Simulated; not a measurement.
Records of electronic-structure calculations.

```
! title: ZnPd in the L11 ordering: electron–phonon coupling and resistivity
! method: DFT PBEsol, scalar-relativistic, plane waves, PAW
! program: unnamed code
! settings of one run: cutoff 420 eV, 6×6×6 k-mesh, Methfessel-Paxton occupations, smearing width 0.2 eV, 12×12×12 scattering mesh, electron occupations off, 2×2×2 q-mesh
! cost: 9 runs, 15 min in all on 4 threads of Arm Neoverse V2, shared host (the runs of this entry)
! notes: The structure was built from a prototype and need not be the compound’s stable phase. The resistivity is not converged: the component that moves most changes by 13 % between the two finest meshes at 300 K. The structure is a hand-built model. In the run quoted no mode is imaginary at the wavevectors of the 2×2×2 mesh; wavevectors off that mesh are interpolated. Only scattering by harmonic phonons counts; impurities, grain boundaries and thermal expansion are left out. The structure was built by hand as an ordered model, and its stability against other phases was not tested.
! run: PBEsol, q 2×2×2, k 6×6×6, scattering 12×12×12
! coupling constant λ: 0.291
! log mean phonon energy ħω_log: 10.9 meV
! states at the Fermi level: 0.372 states/eV/spin/cell
! resistivity at 300 K, principal values: 4.41, 7.89, 7.89 μΩ cm
! Drude plasma energy: 7.24 eV
! resistivity times mean free path: 8.77 × 10⁻¹⁶ Ω m²
! Hall coefficient at 300 K: -9.3 × 10⁻¹¹ m³/C
! change between its two finest scattering meshes: λ 6 %, resistivity at 300 K 13 %
! time of that run: 66 s
! mean coupling λ at the supercell's wavevectors, PBEsol, k 10×10×10, width 0.298 eV: 0.743; 0.572 on the denser mesh 18×18×18
CELL_PARAMETERS angstrom
3.65294 1.62709 1.62709
1.62709 3.65294 1.62709
1.62709 1.62709 3.65294
ATOMIC_POSITIONS crystal
Pd 0.00000 0.00000 0.00000
Zn 0.50000 0.50000 0.50000
```

[Logs are printed without paths, hosts, clocks, repeated set-up lines and the standing remarks that a program may print on its own settings, such as how far it seeks lower states.]

[Hosts, paths, dates, database ids (printed as entryN), source tags and the programs' standing remarks are cut or masked in the printed files.]
